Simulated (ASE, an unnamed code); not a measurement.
# Wurtzite SiC, size series (588 atoms): support functions against a reference

Wanted: errors and times of a linear-scaling basis for wurtzite SiC, size series (588 atoms). A setting counts as converged where the r.m.s. difference of forces stays under 1 % of the r.m.s. force.

Method: Kohn-Sham DFT, PBE, PAW (set soft_2), plane waves, in the unnamed code.

## (1) The starting structure

The cell holds 588 atoms: 294 Si and 294 C. Cell: a = 21.532 Å, b = 21.532 Å, c = 15.144 Å, α = 90.0°, β = 90.0°, γ = 120.0°. It derives from SiC (wurtzite), repeated 7×7×3. Wurtzite SiC (a = 3.076 Å, c = 5.048 Å), 7 x 7 x 3 conventional cells; every coordinate displaced by a Gaussian of 0.08 Å.

What the set-up can't give: Only the Γ point is sampled, in a cell whose shortest periodic width is 15 Å.

## (2) Plane-wave single point

The first run fixes the reference, at a cutoff of 420 eV.

input.yaml

```yaml
crystal:
  lattice:
    - [21.532, 0.0, 0.0]
    - [-10.766, 18.64726, 0.0]
    - [0.0, 0.0, 15.144]
  atoms:
    - { symbol: Si, position: [0.00514, 0.0018, 0.00136] }
    - { symbol: C, position: [0.04499, 0.09778, 0.04325] }
    - { symbol: Si, position: [0.04681, 0.0976, 0.16935] }
    - { symbol: C, position: [0.00286, 0.00391, 0.20504] }
    - { symbol: Si, position: [0.00057, 0.00246, 0.32823] }
    - { symbol: C, position: [0.05228, 0.09823, 0.37351] }
    - { symbol: Si, position: [0.05498, 0.10624, 0.50103] }
    - { symbol: C, position: [0.00096, 0.00204, 0.54285] }
    - { symbol: Si, position: [0.00767, 0.00192, 0.67354] }
    - { symbol: C, position: [0.05301, 0.09015, 0.70974] }
    - { symbol: Si, position: [0.04727, 0.09167, 0.83558] }
    - { symbol: C, position: [0.00052, 0.99888, 0.87878] }
    - { symbol: Si, position: [0.0014, 0.14944, 0.00422] }
    - { symbol: C, position: [0.04322, 0.23877, 0.03868] }
    - { symbol: Si, position: [0.04105, 0.23545, 0.17323] }
    - { symbol: C, position: [0.00323, 0.14893, 0.21421] }
    - { symbol: Si, position: [0.99743, 0.14939, 0.33338] }
    - { symbol: C, position: [0.0327, 0.22911, 0.37488] }
    - { symbol: Si, position: [0.04517, 0.23751, 0.51172] }
    - { symbol: C, position: [0.99773, 0.14374, 0.53811] }
    - { symbol: Si, position: [0.00614, 0.15044, 0.66254] }
    - { symbol: C, position: [0.04412, 0.22688, 0.71556] }
    - { symbol: Si, position: [0.04231, 0.23748, 0.82503] }
    - { symbol: C, position: [0.99536, 0.14515, 0.87971] }
    - { symbol: Si, position: [0.00063, 0.28757, 0.99281] }
    - { symbol: C, position: [0.05526, 0.37693, 0.04067] }
    - { symbol: Si, position: [0.03814, 0.37578, 0.17281] }
    - { symbol: C, position: [0.00153, 0.29234, 0.21475] }
    - { symbol: Si, position: [0.99019, 0.28121, 0.3341] }
    - { symbol: C, position: [0.052, 0.38724, 0.3834] }
    - { symbol: Si, position: [0.05458, 0.39058, 0.50995] }
    - { symbol: C, position: [0.0067, 0.28829, 0.54433] }
    [... 550 atom lines left out ...]
    - { symbol: Si, position: [0.90423, 0.95044, 0.50258] }
    - { symbol: C, position: [0.85786, 0.85446, 0.54372] }
    - { symbol: Si, position: [0.85619, 0.85423, 0.65767] }
    - { symbol: C, position: [0.90188, 0.94815, 0.70757] }
    - { symbol: Si, position: [0.90441, 0.95376, 0.8281] }
    - { symbol: C, position: [0.85757, 0.84913, 0.87545] }
kpoints:
  mp_grid: { grid: [1, 1, 1] }
hamiltonian:
  xc: pbe
scf:
  occupations: { method: fixed }
output:
  forces: true
  stress: true
  populations: true
  dos:
    method: { smearing: { sigma: 0.08 } }
    de: 0.1
    projected: { site_lists: { C: [C], Si: [Si] } }
  eigenvalues: true
```

Command:

```sh
> dft run input.yaml --threads 32 --pin off --max-ram 92160MiB --backend cuda --events-out ev --progress --plain --runs-dir out --max-vram 78GiB
```

Numbers of over 12 decimals in the logs are rounded to 6 here.

What it wrote:

```text
Engine: dft, aarch64-unknown-linux-gnu
Pseudopotentials: kind: paw
Pseudopotential: Si, paw, valence charge 4, recommended cutoff 420 eV (normal), Si.paw
Pseudopotential: C, paw, valence charge 4, recommended cutoff 420 eV (normal), C.paw
[... 5 lines on functional and potentials left out ...]
device memory: the entry about to start is reckoned to put 28.1 GiB on a device that reports 131.8 GiB free (of which the cap on the GPU budget leaves the run 78.0 GiB)
GPU FFT provider: cuFFT
GPU libraries: cuBLAS 13.8.1, cuFFT 12.4.0, cuSOLVER 12.3.2
GPU matrix products: emulated (plane waves: as basis.precision tells), large ones in fixed point in workspaces of 1.00 GiB
Crystal: 588 atoms, lattice volume = 6080.510 Å³
Basis set: ecut = 420 eV, 118803 PW (Γ), exchange–correlation on 288×288×216 points (8 copies of the dense FFT grid, shifted against one another)
Bands: 1764, of which v1, the nominal top of the filled ones, is band 1176 counted from 1 (1175 counted from 0)
Symmetry: 1 space group operations
Space group: P1 (ITA 1), of the structure as read, at distance tolerance 1.8e-4 Å
k-points: 1
[... 5 lines on functional and potentials left out ...]
Initial density: superposition of atomic densities (neutral atoms: chi_scale 0, normalization atom), corrected by the library's trained network
Initial wavefunctions: pseudopotential atomic-orbital guess
GPU buffer pool allocated for 2239488 grid points (all kernels)
GPU transforms: local potential and band sums: pruned to the plane-wave sphere, on 144×144×108
Functional: x = pbe(κ = 0.804, μ = 0.219515), c = pbe(β = 0.066725)
SCF iter   1: F=—  HF=-260680.501333 eV  |F-HF|=—  |Δ(HF+E_count)|=         —  Δρ=3.03e-3  dr2=1.09e0  ethr=1.77e-3  ⟨swp⟩=5.0  Hψ=6496  notcnv=0  defer=585
preconditioner: auto → Resta (q_TF=auto, 2.329 Å⁻¹)  ε∞=4.9  [insulator: Δε(μ)=1.763 eV  Ē_g=11.738 eV  n_scr=1276 (ndim 8)  ℏωp=23.1 eV  f_vac=0.000  ε∞_Penn≈4.9]
SCF iter   2: F=—  HF=-260680.351396 eV  |F-HF|=—  |Δ(HF+E_count)|=   1.50e-1  Δρ=1.53e-3  dr2=1.66e-1  ethr=4.64e-5  ⟨swp⟩=3.0  Hψ=2738  notcnv=0  defer=586
SCF iter   3: F=—  HF=-260680.340931 eV  |F-HF|=—  |Δ(HF+E_count)|=   1.05e-2  Δρ=4.71e-4  dr2=1.26e-2  ethr=7.08e-6  ⟨swp⟩=4.0  Hψ=2362  notcnv=0  defer=586
SCF iter   4: F=—  HF=-260680.348422 eV  |F-HF|=—  |Δ(HF+E_count)|=   7.49e-3  Δρ=1.32e-4  dr2=1.05e-3  ethr=5.34e-7  ⟨swp⟩=2.0  Hψ=2072  notcnv=0  defer=586
SCF iter   5: F=—  HF=-260680.348552 eV  |F-HF|=—  |Δ(HF+E_count)|=   1.30e-4  Δρ=3.42e-5  dr2=5.90e-5  ethr=4.45e-8  ⟨swp⟩=2.0  Hψ=2358  notcnv=0  defer=585
SCF iter   6: F=—  HF=-260680.345937 eV  |F-HF|=—  |Δ(HF+E_count)|=   2.62e-3  Δρ=1.21e-5  dr2=1.05e-5  ethr=2.51e-9  ⟨swp⟩=2.0  Hψ=2940  notcnv=0  defer=583
SCF iter   7: F=—  HF=-260680.345937 eV  |F-HF|=—  |Δ(HF+E_count)|=   9.10e-7  Δρ=3.50e-6  dr2=8.14e-7  ethr=4.46e-10  ⟨swp⟩=2.0  Hψ=2333  notcnv=0  defer=583
SCF iter   8: F=-260680.345938 eV  HF=-260680.345938 eV  |F-HF|=1.19e-9  |Δ(HF+E_count)|=   3.22e-7  Δρ=8.26e-7  dr2=5.30e-8  ethr=4.25e-12  ⟨swp⟩=17.0  Hψ=11615  notcnv=0
SCF 1 converged in 8 iterations: F = -260680.345938 eV  dr2 = 5.30e-8
  greatest PAW one-centre occupation: 0.698 electrons in one spin orbital (limit 2), on the C atom at site 237 (counted from 0), in its partial waves of l = 0
SCF converged after 8 iterations
Free energy (F): -260680.345938 eV
Harris-Foulkes:  -260680.345938 eV  (|F-HF|=1.19e-9)
Internal energy: -260680.345938 eV  (E = F + TS)
E sigma→0 (E₀):  -260680.345938 eV
Fermi energy:    9.993826 eV
--- Per-component energies (eV) ---
  E_band       = 8389.673834
  E_kinetic    = 40094.952074
  E_local      = -31887.026973  (includes V_loc(G=0)·N_el)
  E_nonlocal   = 15374.260581
  E_hartree    = 9873.518690
  E_xc         = -31071.405702
  E_vxc        = -32218.765322  (∫ρ·V_xc dr)
  E_paw        = -179967.324041  (= ΣΔE_a)
  E_vpaw       = -2720.788198  (= ΣTr[D̂ρ^β])
  E_aug_tail   = 0.004040  (compensation charges beyond the density's cutoff)
  E_ewald      = -83097.324606
  E_smearing   = -0.000000  (= −TS)
  E_closure    = -0.000000  (closes the sum)
  Σ components = -260680.345938   (vs F -260680.345938, Δ=0.00e0)
--- Forces (eV/Å), atoms counted from 1 ---
[... 588 lines of forces left out ...]
  max |Σ_I F_I| component: 6.33e-5 eV/Å
--- Stress (GPa, compression-positive) ---
        8.625884      -0.291183      -0.631811
       -0.291183       9.724826       0.270594
       -0.631811       0.270594       9.410040
  P = ⅓ Tr σ = 9.2536 GPa (92.536 kbar)
--- Band table (eV) ---
[... left out ...]
--- Löwdin populations: 588 sites ---
  site symbol       q [e]
[... 588 lines, one an atom, left out ...]
  spilling = 0.010435 (of n_electrons = 2352.000000)
```

It took 8.6 s on 1 × NVIDIA GB200 with 32 threads of Arm Neoverse V2, shared host; peak memory 3.5 GiB.

Reading the cycles: dr2 is the Hartree energy of the density residual (eV), the measure of convergence; HF is the Harris–Foulkes estimate of the energy, which meets the free energy F at convergence.

That memory is the host's; the program planned up to 28.1 GiB on the GPU. Forces of this run were stored rounded, and per-atom blocks of the log weren't kept.

Read from the output:

| Item | Value |
| --- | --- |
| free energy | -260680.3459 eV |
| free energy per atom | -443.3339 eV/atom |
| SCF cycles | 8 |
| pressure | 9.254 GPa |
| r.m.s. force component | 2.575 eV/Å |
| longest force | 23.56 eV/Å |
| Fermi energy | 9.994 eV |
| gap (highest filled to lowest empty level) | 1.702 eV |
| spilling of the projection | 0.01043 |

The r.m.s. force component of 2.6 eV/Å sets the scale for the differences below.

## (3) Support functions medium

The cell is solved in localised support functions. The level medium gives here a grid of 96×96×72 points and a radius of 3.44 Å.

This step: Kohn-Sham DFT, PBE, PAW (set soft_2), localised support functions (medium) (unnamed code).

input.yaml, the sections that differ from step 2:

```yaml
scf:
  occupations: { method: fixed }
  eigensolver: { kind: { support_functions: { accuracy: medium } } }
  max_iter: 150
output:
  forces: true
  eigenvalues: true
# crystal, kpoints, hamiltonian: as in step 2
```

What it wrote:

```text
Warning: scf.eigensolver.kind.support_functions: disabling space-group detection — the functions' gradient is summed over unrotated k-points, so no spatial operation reduces the k-mesh or symmetrises the density; time reversal is kept, so that k and −k are solved as one point where they differ and the mesh holds both, and exact exchange and, on two spinor components, a DFT+U term hold to it where the run has them: [...]
settings of this run that can trade accuracy for cost: scf.eigensolver.kind.support_functions [...]
[...]
GPU FFT provider: cuFFT
GPU libraries: cuBLAS 13.8.1, cuFFT 12.4.0, cuSOLVER 12.3.2
[...]
Crystal: 588 atoms, lattice volume = 6080.510 Å³
Basis set: ecut = 420 eV, 118803 PW (Γ), exchange–correlation on 288×288×216 points (8 copies of the dense FFT grid, shifted against one another)
Bands: 1412, of which v1, the nominal top of the filled ones, is band 1176 counted from 1 (1175 counted from 0)
Symmetry: 1 space group operations
k-points: 1
[...]
GPU buffer pool allocated for 2239488 grid points (all kernels)
Eigensolver: Support functions (medium, 96×96×72 points, laid for a spacing of at most 0.228497 Å, radius 3.441079 Å, 2 species' potentials softened for the grid, 2 wholly corrected for its errors in the mean over positions, 2 with the egg-box correction, energy correction by stochastic trace)
[...]
SCF iter   1: F=—  HF=-260929.549162 eV  |F-HF|=—  |Δ(HF+E_count)|=         —  Δρ=1.44e-1  dr2=1.58e3  ethr=1.00e-1
[...]
SCF iter   9: F=—  HF=-260681.154915 eV  |F-HF|=—  |Δ(HF+E_count)|=   2.17e-2  Δρ=9.49e-6  dr2=6.38e-6  ethr=2.55e-9  κ⁻¹=6.8e-8(r=7)
SCF iter  10: F=-260681.154914 eV  HF=-260681.154914 eV  |F-HF|=1.75e-7  |Δ(HF+E_count)|=   4.34e-7  Δρ=2.58e-6  dr2=6.24e-7  ethr=2.71e-10
SCF 1 converged in 10 iterations: F = -260681.380995 eV  dr2 = 6.24e-7
[...]
SCF converged after 10 iterations
Stability not checked: this state was not tested for a lower state beside it, because the mixer in use, unlike msr1, does not test its closes by its own steps (another_mixer; see scf.mixing.algorithm and scf.lower_state_search)
Free energy (F): -260681.380995 eV
[...]
Internal energy: -260681.380995 eV  (E = F + TS)
E sigma→0 (E₀):  -260681.380995 eV
Fermi energy:    9.993612 eV
[...]
Σ components = -260681.380995   (vs F -260681.380995, Δ=0.00e0)
--- Forces (eV/Å), atoms counted from 1 ---
[... 588 lines of forces left out ...]
  max |Σ_I F_I| component: 5.58e-2 eV/Å
--- Band table (eV) ---
[... left out ...]
```

Run time: 8.2 s. Hardware: 1 × NVIDIA GB200 with 32 threads; peak memory 1.9 GiB.

That memory is the host's; the program planned up to 10.1 GiB on the GPU.

The program notes that the band table was not solved further than the SCF left it and it switched symmetry off.

Keys that differ from the reference: support_functions.accuracy = "medium" and scf.max_iter = 150.

Forces differ from the reference by 0.52 meV/Å r.m.s., 0.02 % of their size, well within a tolerance of 1 %; the energy by -1.8 meV/atom. The two runs also began from different starting densities, which bears on cycles and time.

## (4) Truncated density matrix

Cutting the density matrix at a range is meant to remove the step that grows fastest with size; it needs a cell with a gap.

This step: Kohn-Sham DFT, PBE, PAW (set soft_2), localised support functions (medium), truncated density matrix (unnamed code).

input.yaml, the sections that differ from step 3:

```yaml
scf:
  occupations: { method: fixed }
  eigensolver:
    kind:
      support_functions: { accuracy: medium, density_matrix: { truncated: {} } }
  max_iter: 150
output:
  forces: true
# crystal, kpoints, hamiltonian: as in step 3
```

What it wrote:

```text
[...]
GPU FFT provider: cuFFT
GPU libraries: cuBLAS 13.8.1, cuFFT 12.4.0, cuSOLVER 12.3.2
[...]
Crystal: 588 atoms, lattice volume = 6080.510 Å³
Basis set: ecut = 420 eV, 118803 PW (Γ), exchange–correlation on 288×288×216 points (8 copies of the dense FFT grid, shifted against one another)
Bands: 1218, of which v1, the nominal top of the filled ones, is band 1176 counted from 1 (1175 counted from 0)
Symmetry: 1 space group operations
k-points: 1
[...]
GPU buffer pool allocated for 2239488 grid points (all kernels)
[...]
SCF iter   1: F=—  HF=-260930.275856 eV  |F-HF|=—  |Δ(HF+E_count)|=         —  Δρ=1.44e-1  dr2=1.58e3  ethr=1.00e-1
[...]
SCF iter   9: F=—  HF=-260681.183609 eV  |F-HF|=—  |Δ(HF+E_count)|=   2.06e-2  Δρ=9.46e-6  dr2=1.08e-5  ethr=5.06e-9  κ⁻¹=8.2e-8(r=7)
SCF iter  10: F=-260681.198816 eV  HF=-260681.198817 eV  |F-HF|=7.78e-7  |Δ(HF+E_count)|=   1.52e-2  Δρ=5.71e-6  dr2=2.09e-6  ethr=4.58e-10
WARN: states of the grid below an occupied one that the support functions miss were sought only among those that the levels near the highest filled one couple to: one that couples little to each, as a local one in a large cell, is not found (with such a state the run ended in a higher one, [...]
SCF 1 converged in 10 iterations: F = -260681.380608 eV  dr2 = 2.09e-6
[...]
SCF converged after 10 iterations
[...]
Free energy (F): -260681.380608 eV
[...]
Internal energy: -260681.380608 eV  (E = F + TS)
E sigma→0 (E₀):  -260681.380608 eV
Fermi energy:    9.993624 eV
[...]
Σ components = -260681.380608   (vs F -260681.380608, Δ=0.00e0)
--- Forces (eV/Å), atoms counted from 1 ---
[... 588 lines of forces left out ...]
  max |Σ_I F_I| component: 2.82e-2 eV/Å
```

Elapsed: 8 s, on 1 × NVIDIA GB200 with 32 threads; peak memory 1.8 GiB.

That memory is the host's; the program planned up to 11 GiB on the GPU.

The program notes that the search for missed states was only partial.

Keys that differ from the reference: support_functions.accuracy = "medium", support_functions.density_matrix.truncated = {} and scf.max_iter = 150.

Forces differ from the reference by 0.51 meV/Å r.m.s., 0.020 % of their size, well within a tolerance of 1 %; the energy by -1.8 meV/atom. The two runs also began from different starting densities, which bears on cycles and time.

## (5) All settings compared

Each row is set against the plane-wave reference (Kohn-Sham DFT, PBE, PAW (set soft_2), plane waves; r.m.s. force component 2.58 eV/Å). Energies are set beside the reference only for runs with its functional, potentials and electron count. Times are for 1 × NVIDIA GB200 with 32 threads of Arm Neoverse V2, shared host. The reference's time includes the DOS and the stress, which some other runs skip.

| run | Δ force, r.m.s. (meV/Å) | share of r.m.s. force (%) | Δ energy (meV/atom) | Δ gap (eV) | cycles | time | host memory (GiB) | planned on the GPU (GiB) |
| --- | --- | --- | --- | --- | --- | --- | --- | --- |
| reference | - | - | - | - | 8 | 8.6 s | 3.5 | 28 |
| support functions medium | 0.515 | 0.02 | -1.76 | -1.0e-4 | 10 | 8.2 s | 1.9 | 10 |
| truncated density matrix | 0.513 | 0.0199 | -1.76 | - | 10 | 8 s | 1.8 | 11 |

## (6) What the reference run shows

With the settings judged, the reference run is read for its physics.

Length of the force by element:

| element | coordination | atoms | mean length of the force (eV/Å) | spread | least | most |
| --- | --- | --- | --- | --- | --- | --- |
| C | all | 294 | 3.72 | 2.38 | 0.367 | 20.5 |
| Si | all | 294 | 3.83 | 2.36 | 0.384 | 23.6 |

Löwdin charges by element (they lack the spilled electrons, 0.042 e an atom on average):

| element | coordination | atoms | mean charge (e) | spread | least | most |
| --- | --- | --- | --- | --- | --- | --- |
| C | all | 294 | -0.994 | 0.0358 | -1.17 | -0.891 |
| Si | all | 294 | 1.08 | 0.0444 | 0.935 | 1.20 |

(Continued in part 2 of 2.)

[Logs are printed without paths, hosts, clocks, repeated set-up lines and the standing remarks that a program may print on its own settings, such as how far it seeks lower states.]

[Hosts, paths, dates, database ids (printed as entryN), source tags and the programs' standing remarks are cut or masked in the printed files.]
